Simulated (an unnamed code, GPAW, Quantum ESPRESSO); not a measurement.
# Photoemission of graphene with a substitutional Fe in every 8 sites, part 8 of 10

What would XPS and angle-resolved spectra of graphene with a substitutional Fe in every 8 sites look like?

unnamed code, Quantum ESPRESSO 7.5 and GPAW 26.7.0; DFT, PBEsol, plane-wave PAW, default files, scalar-relativistic (the session's first sound run).

So far, work function, upper face (eV): step 2 (the plain sheet, PBEsol) 4.34; step 3 (relaxing the atoms, PBEsol) 2.94; step 4 (bands, DOS and potential, PBEsol) 2.92; step 5 (with LDA) 3.22; step 7 (Quantum ESPRESSO: planar potential) 2.97.

## (10) The same cell in GPAW

This step: DFT, PBEsol, PAW datasets of GPAW, plane waves, scalar-relativistic (GPAW 26.7.0).

GPAW, with its own PAW datasets and plane waves, is a further check on the main run's cell.

Contents of run.py:

```python
import json
import numpy as np
from ase import Atoms
from ase.parallel import paropen
from gpaw import GPAW, PW, FermiDirac, Mixer, MixerDif, setup_paths

setup_paths.insert(0, '.')
atoms = Atoms(['Fe', 'C', 'C', 'C', 'C', 'C', 'C', 'C'],
              cell=[[4.934, 0.0, 0.0], [-2.467, 4.272969, 0.0], [0.0, 0.0, 14.601052]],
              scaled_positions=[[0.332495, 0.666811, 0.541728], [0.665976, 0.333439, 0.475381], [0.334089, 0.167523, 0.474176], [0.159592, 0.83982, 0.481258], [0.15963, 0.320762, 0.481312], [0.831878, 0.665328, 0.474193], [0.831909, 0.167481, 0.474213], [0.678616, 0.839766, 0.481343]],
              pbc=(True, True, False),
              magmoms=[3.0, 0.0, 0.3, 0.3, 0.3, 0.3, 0.3, 0.3])
params = dict(mode=PW(500),
              xc='PBEsol',
              kpts={'size': (12, 12, 1), 'gamma': True},
              occupations=FermiDirac(0.03),
              nbands=-8,
              maxiter=200,
              txt='gs.txt',
              mixer=MixerDif(0.05, 8, 80),
              poissonsolver={'dipolelayer': 'xy'})
atoms.calc = calc = GPAW(**params)
atoms.get_potential_energy()
ef = calc.get_fermi_level()
nk, ns = len(calc.get_ibz_k_points()), calc.get_number_of_spins()
out = dict(free=atoms.get_potential_energy(force_consistent=True), ef=ef, nel=calc.get_number_of_electrons(), cell=atoms.cell[:], frac=atoms.get_scaled_positions(wrap=False),
           eig=[[calc.get_eigenvalues(k, s) for k in range(nk)] for s in range(ns)], forces=atoms.get_forces(apply_constraint=False), moments=atoms.get_magnetic_moments())
out['v'] = calc.get_electrostatic_potential().mean(axis=(0, 1))
out['site_potential'] = calc.get_atomic_electrostatic_potentials()
dos = calc.dos(shift_fermi_level=False)
e = ef + np.arange(-30, 12, 0.05)
out['e'], out['dos'] = e - ef, dos.raw_dos(e, width=0.15)
kpts = [[-0.333333, -0.333333, 0.0], [-0.366667, -0.366667, 0.0], [-0.4, -0.4, 0.0], [-0.433333, -0.433333, 0.0], ..., [-0.3, -0.4, 0.0]]  # list cut here
bands = calc.fixed_density(kpts=kpts, symmetry='off', txt='bands.txt', convergence={'bands': -2})
out['band_e'] = [[bands.get_eigenvalues(k, s) for k in range(len(kpts))] for s in range(ns)]
bands.write('bands.gpw', mode='all')
with paropen('out.json', 'w') as f:
    json.dump(out, f, default=lambda a: a.tolist())
```

Launch:

```
$ gpaw-setup -f PBEsol Fe > setup.log
$ gpaw-setup -f PBEsol C > setup.log
$ OMP_NUM_THREADS=1 mpirun -n 4 gpaw python run.py > run.log
```

Numbers of over 12 decimals in the logs are rounded to 6 here.

Output:

```text
__  _  _
 | _ |_)|_||  |
 |__||  | ||/\| - 26.7.0

units:  Angstrom and eV
cores:  4
OpenMP: True

Versions:

Paths:

Git-hashes:

OMP_NUM_THREADS: 1

Environment variables:
  GPAW_CPUPY:          False
  GPAW_DEBUG:          False
  GPAW_MPI_BACKEND:    cgpaw
  GPAW_MPI_OPTIONS:    None
  GPAW_NO_C_EXTENSION: False
  GPAW_NO_GPU_MPI:     False
  GPAW_TRACE:          False
  GPAW_USE_GPUS:       False

Input parameters:
  mode=PW(ecut=500.0),
  kpts=MonkhorstPack(size=(12, 12, 1), gamma=True),
  maxiter=200,
  mixer=Pulay(name='pulay', nmaxold=8, beta=0.05, weight=80, sigma=0.015, g_ss=None),
  nbands=-8,
  occupations=Occupations(name='fermi-dirac', width=0.03, fixmagmom=False),
  poissonsolver=PoissonSolver(dipolelayer='xy'),
  xc=XC(name='PBEsol')

Diagonalizing LCAO Hamiltonian
Converting LCAO to pw mode

           Fe
         C     C C
           C C   C C

Atoms  # Å, Bohr magnetons
|   | symbol |         x |        y |        z |    initial magnetic moments |
|---|--------|-----------|----------|----------|-----------------------------|
| 0 |     Fe | -0.004492 | 2.849263 | 7.909799 | ( 0.0000,  0.0000,  3.0000) |
| 1 |      C |  2.463332 | 1.424775 | 6.941063 | ( 0.0000,  0.0000,  0.0000) |
| 2 |      C |  1.235116 | 0.715821 | 6.923468 | ( 0.0000,  0.0000,  0.3000) |
| 3 |      C | -1.284409 | 3.588525 | 7.026873 | ( 0.0000,  0.0000,  0.3000) |
| 4 |      C | -0.003705 | 1.370606 | 7.027662 | ( 0.0000,  0.0000,  0.3000) |
| 5 |      C |  2.463122 | 2.842926 | 6.923717 | ( 0.0000,  0.0000,  0.3000) |
| 6 |      C |  3.691463 | 0.715641 | 6.924009 | ( 0.0000,  0.0000,  0.3000) |
| 7 |      C |  1.276589 | 3.588294 | 7.028114 | ( 0.0000,  0.0000,  0.3000) |

Unit cell  # Å
| periodic |         x |        y |         z |   lengths |     angles |
|----------|-----------|----------|-----------|-----------|------------|
|      yes |  4.934000 | 0.000000 |  0.000000 |  4.934000 |  90.000000 |
|      yes | -2.467000 | 4.272969 |  0.000000 |  4.934000 |  90.000000 |
|       no |  0.000000 | 0.000000 | 14.601052 | 14.601052 | 120.000002 |

Number of symmetries: 1
Symmetry operations  # r_c * U_cc + t_c -> r_c
|   | kind |            matrix            |
|---|------|------------------------------|
| 0 |  E   |  1, 0, 0,  0, 1, 0,  0, 0, 1 |

BZ-sampling:
  Number of BZ points: 144
  Number of IBZ points: 74

  Monkhorst-Pack size: [12, 12, 1]
  Monkhorst-Pack shift: [0.041667, 0.041667, 0.0]

K-points  # in reciprocal-cell coordinates
|     |                                coordinates |     weight |
|-----|--------------------------------------------|------------|
|   0 | ( -0.00000000,  -0.00000000,   0.00000000) | 0.00694444 |
|   1 | ( -0.00000000,   0.08333333,   0.00000000) | 0.01388889 |
|   2 | ( -0.00000000,   0.16666667,   0.00000000) | 0.01388889 |
|   3 | ( -0.00000000,   0.25000000,   0.00000000) | 0.01388889 |
|   4 | ( -0.00000000,   0.33333333,   0.00000000) | 0.01388889 |
|   5 | ( -0.00000000,   0.41666667,   0.00000000) | 0.01388889 |
|   6 | ( -0.00000000,   0.50000000,   0.00000000) | 0.00694444 |
|   7 | (  0.08333333,  -0.41666667,   0.00000000) | 0.01388889 |
|   8 | (  0.08333333,  -0.33333333,   0.00000000) | 0.01388889 |
|   9 | (  0.08333333,  -0.25000000,   0.00000000) | 0.01388889 |
| ... |                                            |            |
|  73 | (  0.50000000,   0.50000000,   0.00000000) | 0.00694444 |

Plane wave coefficients: 7855
Cutoff: 500.0 eV

Spin-components: 2 (collinear spins)
Bands:           28
Projectors:      41
Spin-degeneracy: 1
Datatype:        complex128

  Storage: CPU
  Wave functions: 513_126_656 bytes (128_281_664 per core)
  Projectors: 256_563_328 bytes (64_140_832 per core)

Parallelization:
  kpt:    4
  domain: 1
  band:   1

Density:
  Valence electrons: 36.0
  Components: 2
  Grid points: [27 27 80]
  Charge: 0.0  # |e|

Potential:
  Grid points: [27 27 80]

species:
  Fe:
    name:    Iron
    Z:       26.0
    valence: 8
    core:    18
    charge:  0.0  # [|e|]
    compensation charges:
      type: gauss
      rc: 0.33  # [Å]
      lmax: 2
    cutoffs:
      filter: 2.06  # [Å]
      core: 2.67  # [Å]
    projectors
    | kind |    occ | energy [eV] | rcut [Å] |
    |------|--------|-------------|----------|
    |   4s |  2.000 |      -5.310 |    1.164 |
    |   4p |  0.000 |      -1.300 |    1.058 |
    |   3d |  6.000 |      -7.529 |    1.058 |
    |    s |        |      21.902 |    1.164 |
    |    p |        |      25.911 |    1.058 |
    |    d |        |      19.682 |    1.058 |

    Using partial waves for Fe as LCAO basis

  C:
    name:    Carbon
    Z:       6.0
    valence: 4
    core:    2
    charge:  0.0  # [|e|]
    compensation charges:
      type: gauss
      rc: 0.20  # [Å]
      lmax: 2
    cutoffs:
      filter: 1.14  # [Å]
      core: 1.14  # [Å]
    projectors
    | kind |    occ | energy [eV] | rcut [Å] |
    |------|--------|-------------|----------|
    |   2s |  2.000 |     -13.648 |    0.635 |
    |   2p |  2.000 |      -5.232 |    0.635 |
    |    s |        |      13.563 |    0.635 |
    |    p |        |      21.979 |    0.635 |
    |    d |        |       0.000 |    0.635 |

    Using partial waves for C as LCAO basis

Reference energy: -41747.883357  # eV

eigensolver:
  PPCG
  Converge bands: occupied
  niter=2

density mixing:
  Pulay-Mixer
  Linear mixing parameters: 0.05
  Old densities: 8
  Fourier metric: weight=80, sigma=0.015

occupation numbers:
  Fermi-Dirac:
    width: 0.0300  # eV

<gpaw.new.pw.poisson.DipoleLayerPWPoissonSolver object at 0x44a0910bc800>
xc functional:
  name: PBEsol with 2 nearest neighbor stencil

convergence criteria:
- Maximum [total energy] change in last 3 cyles: 0.0005 eV / valence electron
- Maximum integral of absolute [dens]ity change: 0.0001 electrons / valence electron
- Maximum integral of absolute [eigenst]ate change: 4e-08 eV^2 / valence electron
maximum number of iterations: 200

SCF iterations
|iter     |      energy | eigst |  dens |  magmom |
|---------|-------------|-------|-------|---------|
|iter:   1|  -76.055055 | +0.67 |       |  +4.7990|
|iter:   2|  -74.943817 | -0.96 | -0.57 |  +4.6480|
|iter:   3|  -73.931114 | -1.87 | -0.57 |  +4.4111|
|iter:   4|  -71.298214 | -0.28 | -0.60 |  +2.3940|
|iter:   5|  -71.289589 | -1.83 | -1.03 |  +2.4134|
|iter:   6|  -71.347634 | -2.69 | -1.03 |  +2.4137|
|iter:   7|  -71.216813 | -1.74 | -1.02 |  +1.8385|
|iter:   8|  -71.044516 | -1.86 | -1.19 |  +1.8098|
|iter:   9|  -71.074228 | -3.02 | -1.26 |  +1.6369|
|iter:  10|  -71.199408 | -2.40 | -1.31 |  +0.8484|
|iter:  11|  -71.241737 | -2.87 | -1.64 |  +0.5624|
|iter:  12|  -71.250069 | -3.40 | -1.67 |  +0.4604|
|iter:  13|  -71.274887 | -2.85 | -1.75 |  +0.2076|
|iter:  14|  -71.273217 | -3.52 | -1.81 |  +0.2848|
|iter:  15|  -71.289000c| -3.13 | -1.87 |  +0.1129|
|iter:  16|  -71.301307 | -3.10 | -2.02 |  -0.0577|
|iter:  17|  -71.300763c| -4.14 | -2.02 |  -0.0193|
|iter:  18|  -71.306985c| -3.46 | -2.09 |  -0.0439|
|iter:  19|  -71.307593c| -4.49 | -2.34 |  -0.0496|
|iter:  20|  -71.307911c| -4.74 | -2.46 |  -0.0329|
|iter:  21|  -71.308228c| -5.07 | -2.53 |  -0.0363|
|iter:  22|  -71.308499c| -5.51 | -2.61 |  -0.0312|
|iter:  23|  -71.308866c| -5.17 | -2.70 |  -0.0177|
|iter:  24|  -71.309034c| -5.50 | -2.88 |  -0.0057|
|iter:  25|  -71.309043c| -6.22 | -3.00 |  -0.0080|
|iter:  26|  -71.309151c| -5.92 | -3.04 |  -0.0011|
|iter:  27|  -71.309203c| -6.23 | -3.19 |  +0.0038|
|iter:  28|  -71.309231c| -6.66 | -3.31 |  +0.0040|
|iter:  29|  -71.309255c| -6.80 | -3.38 |  +0.0039|
|iter:  30|  -71.309302c| -6.03 | -3.45 |  +0.0044|
|iter:  31|  -71.309308c| -7.32 | -3.62 |  +0.0037|
|iter:  32|  -71.309314c| -7.54c| -3.67 |  +0.0033|
|iter:  33|  -71.309319c| -7.64c| -3.70 |  +0.0029|
|iter:  34|  -71.309321c| -7.80c| -3.71 |  +0.0022|
|iter:  35|  -71.309329c| -7.29 | -3.75 |  +0.0013|
|iter:  36|  -71.309335c| -7.34 | -3.82 |  +0.0009|
|iter:  37|  -71.309338c| -7.72c| -3.88 |  +0.0002|
|iter:  38|  -71.309338c| -7.89c| -3.90 |  -0.0000|
|iter:  39|  -71.309341c| -7.42c| -3.92 |  -0.0004|
|iter:  40|  -71.309345c| -7.30 | -3.99 |  -0.0003|
|iter:  41|  -71.309349c| -6.89 | -4.08c|  -0.0001|
|iter:  42|  -71.309350c| -7.23 | -4.26c|  -0.0002|
|iter:  43|  -71.309350c| -7.98c| -4.46c|  -0.0003|

Converged in 43 steps
Energy contributions relative to reference atoms: (reference = -41747.883357)

Energy contributions:
  Kinetic:          96.751948
  Coulomb:         -89.734880
  Zero:              0.176467
  External:          0.000000
  Xc:              -78.502003
  Entropy:          -0.001763
  Spinorbit:         0.000000
  ----------------------------
  Free energy:     -71.310231
  Extrapolated:    -71.309350

dipole moment: (-1.120510, 0.606914, 0.210955)  # |e|*Ang

Total magnetic moment: (0.000000, 0.000000, -0.000330)

Local magnetic moments
|        x |        y |         z |
|----------|----------|-----------|
| 0.000000 | 0.000000 | -0.000310 |  # Fe   0
| 0.000000 | 0.000000 |  0.000119 |  # C    1
| 0.000000 | 0.000000 | -0.000122 |  # C    2
| 0.000000 | 0.000000 |  0.000050 |  # C    3
| 0.000000 | 0.000000 |  0.000050 |  # C    4
| 0.000000 | 0.000000 | -0.000122 |  # C    5
| 0.000000 | 0.000000 | -0.000122 |  # C    6
| 0.000000 | 0.000000 |  0.000050 |  # C    7

Fermi level: -1.308
Eigenvalues  # (at kpt = [-0.000, -0.000, 0.000])
| band index |      eig [eV] | occ [0-1] |      eig [eV] | occ [0-1] |
|------------|---------------|-----------|---------------|-----------|
|          0 |       -20.085 |     1.000 |       -20.085 |     1.000 |
|        ... |               |           |               |           |
|         11 |        -5.050 |     1.000 |        -5.051 |     1.000 |
|         12 |        -5.050 |     1.000 |        -5.050 |     1.000 |
|         13 |        -3.028 |     1.000 |        -3.029 |     1.000 |
|         14 |        -3.028 |     1.000 |        -3.028 |     1.000 |
|         15 |        -2.845 |     1.000 |        -2.845 |     1.000 |
|         16 |        -1.355 |     0.829 |        -1.356 |     0.831 |
|         17 |        -1.355 |     0.827 |        -1.355 |     0.829 |
|         18 |        -1.334 |     0.704 |        -1.333 |     0.698 |
|         19 |         0.096 |     0.000 |         0.097 |     0.000 |
|         20 |         0.524 |     0.000 |         0.524 |     0.000 |
|         21 |         0.524 |     0.000 |         0.524 |     0.000 |
|         22 |         2.114 |     0.000 |         2.114 |     0.000 |
|         23 |         2.541 |     0.000 |         2.541 |     0.000 |
|         24 |         2.543 |     0.000 |         2.543 |     0.000 |
|         25 |         2.964 |     0.000 |         2.964 |     0.000 |
|         26 |         4.267 |     0.000 |         4.268 |     0.000 |
|         27 |         5.600 |     0.000 |         5.600 |     0.000 |

No gap
No difference between direct/indirect transitions
vacuum-level: 2.538  # V
Workfunctions: 2.940, 4.753 eV (top, bottom)

Forces  # eV/Ang
|        x |        y |        z |
|----------|----------|----------|
|  0.00208 | -0.00123 |  0.55838 |  # Fe   0
| -0.00035 |  0.00027 |  0.00203 |  # C    1
| -0.00959 | -0.00524 | -0.01026 |  # C    2
| -0.23350 |  0.13446 | -0.17510 |  # C    3
| -0.00107 | -0.27011 | -0.17629 |  # C    4
|  0.00039 |  0.01021 | -0.01124 |  # C    5
|  0.00834 | -0.00451 | -0.01110 |  # C    6
|  0.23385 |  0.13614 | -0.17639 |  # C    7

  Init:     4.627  # ╸
  Forces:   1.743  #

Max RSS: 606.684  # MiB
```

Hardware: 4 MPI ranks of Arm Neoverse V1, shared host.

This step gave:

| Property | Result |
| --- | --- |
| free energy | -71.3102 eV |
| Fermi energy | -1.308 eV |
| absolute magnetization | 0 μB |
| work function, upper face | 2.940 eV |
| work function, lower face | 4.753 eV |
| DOS at the Fermi level | 1.178 states/eV/cell |

A(k,E), total, spin up over k along the path and E. Zero: Fermi level.

Values in eV⁻¹, 12 rows by 16 columns, each cell a mean:
```
0.11 0.31 0.27 0.28 0.53 1.26 1.81 1.53 0.82 0.35 0.37 0.43 0.33 0.31 0.22 0.11
0.37 0.44 0.28 0.29 0.48 0.39 0.17 0.23 0.49 0.47 0.31 0.46 0.16 0.30 0.43 0.34
0.82 0.29 0.25 0.42 0.52 0.53 0.64 0.61 0.51 0.39 0.14 0.07 0.47 0.33 0.46 0.88
0.41 0.31 0.26 0.29 0.28 0.49 0.56 0.53 0.40 0.26 0.27 0.37 0.57 0.56 0.42 0.41
0.29 0.31 0.20 0.15 0.25 0.23 0.19 0.18 0.25 0.29 0.28 0.22 0.20 0.25 0.44 0.30
0.41 0.54 0.19 0.11 0.22 0.64 0.69 0.70 0.46 0.26 0.20 0.43 0.42 0.45 0.36 0.37
0.30 0.42 0.68 0.47 0.57 0.24 0.29 0.24 0.42 0.38 0.26 0.21 0.35 0.32 0.31 0.29
0.18 0.15 0.34 0.45 0.15 0.14 0.15 0.15 0.13 0.32 0.61 0.45 0.18 0.11 0.12 0.18
0.04 0.09 0.21 0.55 0.60 0.56 0.40 0.49 0.46 0.74 0.79 0.64 0.47 0.39 0.15 0.04
0.02 0.02 0.19 0.55 0.78 0.63 0.31 0.47 0.84 0.36 0.12 0.24 0.38 0.47 0.12 0.02
0.03 0.26 0.59 0.25 0.11 0.16 0.50 0.32 0.10 0.24 0.07 0.03 0.04 0.04 0.44 0.05
0.30 0.48 0.17 0.05 0.04 0.01 0.01 0.01 0.01 0.17 0.16 0.01 0.01 0.01 0.08 0.32
```
Columns: k along the path (Å⁻¹) from 0 to 4.02; rows upwards: E (eV) from -9.7 to 4.30.

Peaks of A(k,E) at the labelled points: for each region the eleven nearest the zero at most, each over 6 % of that point's highest, less those above the energy where the solved bands run out; weight and spread sum the levels within three half widths or 0.3 eV, so near peaks share levels. Peaks of the spectral function:

```
point  weight on  E (eV)  A (1/eV)  weight near the peak  rms spread of levels (eV)
    K      total   -4.26     1.162                 0.444                      0.052
    K      total   -3.34      1.19                 0.332                          0
    K      total      -3     1.331                  0.38                          0
    K      total    -1.6     4.102                 1.286                          0
    K      total   -0.16     3.212                 1.176                      0.052
    K      total    1.44     4.902                 1.438                          0
    K      total     1.8     4.416                 1.308                      0.018
    K      total    2.38     1.359                 0.369                          0
    K      total    4.26     0.814                 0.251                          0
    Γ      total   -7.54     5.436                 1.708                          0
    Γ      total   -6.38     1.275                 0.378                      0.001
    Γ      total   -5.22     3.107                 0.967                          0
    Γ      total   -3.74      2.78                  0.86                          0
    Γ      total   -1.72     5.808                 1.991                      0.059
    Γ      total   -0.04     4.279                 1.344                      0.011
    Γ      total     1.4     4.978                 1.543                          0
    Γ      total    3.42      6.52                 1.935                          0
    Γ      total    3.84     5.602                 1.565                      0.001
    Γ      total    4.28     6.574                 1.968                          0
    M      total   -7.54     0.346                 0.097                          0
    M      total   -6.34     3.474                 1.207                      0.034
    M      total   -5.22     3.257                 1.011                          0
    M      total   -3.74     3.364                 1.046                          0
    M      total   -1.72     2.848                 1.336                      0.091
    M      total   -1.56     2.477                 1.336                      0.091
    M      total   -0.04     4.928                 1.551                       0.01
    M      total    1.42      0.74                 0.153                          0
    M      total    1.84      4.16                   1.3                          0
    M      total    3.84      2.58                 0.812                      0.001
```

From the Fermi level. Planar mean, electrostatic potential against z:

z (Å), planar mean, electrostatic potential (eV) and a bar from the least value:
```
      0.0        3.8 #############################
      0.5        4.8 ##############################
      1.0        4.8 ##############################
      1.5        4.8 ##############################
      2.0        4.8 ##############################
      2.5        4.8 ##############################
      3.0        4.8 ##############################
      3.5        4.8 ##############################
      4.0        4.7 ##############################
      4.5        4.7 ##############################
      5.0        4.7 ##############################
      5.5        4.3 ##############################
      6.0        2.3 ############################
      6.5       -8.2 ###################
      7.0      -30.1 
      7.5       -9.9 #################
      8.0       -4.4 ######################
      8.5        0.3 ##########################
      9.0        2.2 ############################
      9.5        2.7 ############################
     10.0        2.9 ############################
     10.5        2.9 ############################
     11.0        2.9 ############################
     11.5        2.9 ############################
     12.0        2.9 ############################
     12.5        2.9 ############################
     13.0        2.9 ############################
     13.5        2.9 ############################
     14.0        2.9 ############################
     14.5        3.6 #############################
```

The DOS has structure finer than the step of the table below, so its rows give means over 1 eV, whole bins alone (the curve runs from -20.1 to 5.2 eV). Peaks (eV: height): -5.4: 8.12, -3.7: 5.44, -1.6: 5.07, -0.3: 11.0, 1.7: 5.73, 2.8: 5.35, 3.6: 6.57.

Table of DOS by E, zero at the Fermi level; means over each step:

```
E (eV)  DOS (states/eV/cell)
   -19                 0.407
   -18                  1.56
   -17                  1.05
   -16                 0.686
   -15                  1.80
   -14                 0.523
   -13                  1.38
   -12                  1.19
   -11                  1.31
   -10                  1.39
    -9                  1.07
    -8                  1.39
    -7                  2.54
    -6                  3.18
    -5                  3.32
    -4                  3.09
    -3                  2.80
    -2                  3.07
    -1                 0.687
     0                  4.05
     1                  1.63
     2                  3.35
     3                  3.02
     4                  3.88
```

Levels are drawn here with a half width of 0.1 eV, so heights of A(k,E) don't compare between steps with other widths.

(Continued in part 9 of 10.)

[Logs are printed without paths, hosts, clocks, repeated set-up lines and the standing remarks that a program may print on its own settings, such as how far it seeks lower states.]

[Hosts, paths, dates, database ids (printed as entryN), source tags and the programs' standing remarks are cut or masked in the printed files.]

[Maps of the electrostatic potential energy from the unnamed code leave out the sawtooth potential of an applied field or a dipole correction, so their vacuum need not be flat; work functions include it.]
